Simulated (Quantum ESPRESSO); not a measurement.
Consider GeCl2 (invented, CdI2 type), space group P-3m1.

```
CELL_PARAMETERS angstrom
3.85135 0.00000 0.00000
-1.92568 3.33537 0.00000
0.00000 0.00000 6.23663
ATOMIC_POSITIONS crystal
Ge 0.00000 0.00000 0.00000
Cl 0.33333 0.66667 0.23529
Cl 0.66667 0.33333 0.76471
```

Method: DFT PBEsol, scalar-relativistic, plane waves, GBRV ultrasoft pseudopotentials (Quantum ESPRESSO 7.5). Settings: cutoff 45 Ry, 9×9×4 k-mesh, fixed occupations, acoustic sum rule “simple”. Semilocal functionals usually give gaps that are too small, and light masses that are too light along with them. Spin–orbit coupling is left out, which can shift and split bands of the heavier elements. The structure was built on a prototype and is not known to exist; its stability against other structures was not tested.

Each mode apart, no LO-TO term.

Q: Give the infrared spectrum at this level of theory.

3 atoms give 6 optical modes at Γ; symmetry groups them and decides which can show, and 2 distinct lines are stronger than 1 % of the strongest. The crystal has an inversion centre, so only odd (u) modes absorb infrared light. The strongest infrared line lies at 53 cm⁻¹ (E_u L_3' I), followed by 238 (A_2u L_2' I).

Lines of the infrared spectrum (strongest = 100):

| position (cm⁻¹) | lines merged | label | IR intensity, relative |
| --- | --- | --- | --- |
| 53 | 2 | E_u L_3' I | 100 |
| 159 | 2 | E_g L_3 R | 0.0 |
| 198 | 1 | A_1g L_1 R | 0.0 |
| 238 | 1 | A_2u L_2' I | 5.2 |

Wall times in the study that this comes from, which may hold more runs than are used here (PBEsol, GeCl2, 3 atoms, cutoff 45 Ry), on shared hosts:

| program | run | k-mesh | dense mesh | hardware | runs | wall time |
| --- | --- | --- | --- | --- | --- | --- |
| Quantum ESPRESSO's pw.x | SCF | 6×6×4 | – | 4 MPI ranks of Arm Neoverse V2 | 1 | 4.7 s |
| Quantum ESPRESSO's pw.x | cell relaxation | 9×9×4 | – | 4 MPI ranks of Arm Neoverse V2 | 1 | 1.7 min |
| Quantum ESPRESSO's pw.x | SCF | 9×9×4 | – | 4 MPI ranks of Arm Neoverse V2 | 1 | 10 s |
| Quantum ESPRESSO's pw.x | states at fixed density | 18×18×8 | 18×18×8 | 4 MPI ranks of Arm Neoverse V2 | 1 | 42 s |
| Quantum ESPRESSO's pw.x | bands at fixed density | – | – | 4 MPI ranks of Arm Neoverse V2 | 10 | 1.4 to 24 s each |
| Quantum ESPRESSO's pw.x | relaxation of atoms | 6×6×4 | – | 4 MPI ranks of Arm Neoverse V2 | 6 | 28 to 58 s each |
| Quantum ESPRESSO's ph.x | phonons by linear response | 9×9×4 | – | 4 MPI ranks of Arm Neoverse V2 | 1 | 4.6 min |
| Quantum ESPRESSO's dynmat.x | zone-centre modes, IR and Raman | 9×9×4 | – | 1 thread of Arm Neoverse V2 | 3 | 0.47 s each |

Each time is that of one step. Some steps read the files of earlier runs, which need not all be listed here.

[Launcher and loader lines and one remark on files are left out of these logs.]

[Logs are printed without paths, hosts, clocks, repeated set-up lines and the standing remarks that a program may print on its own settings, such as how far it seeks lower states.]

[Hosts, paths, dates, database ids (printed as entryN), source tags and the programs' standing remarks are cut or masked in the printed files.]
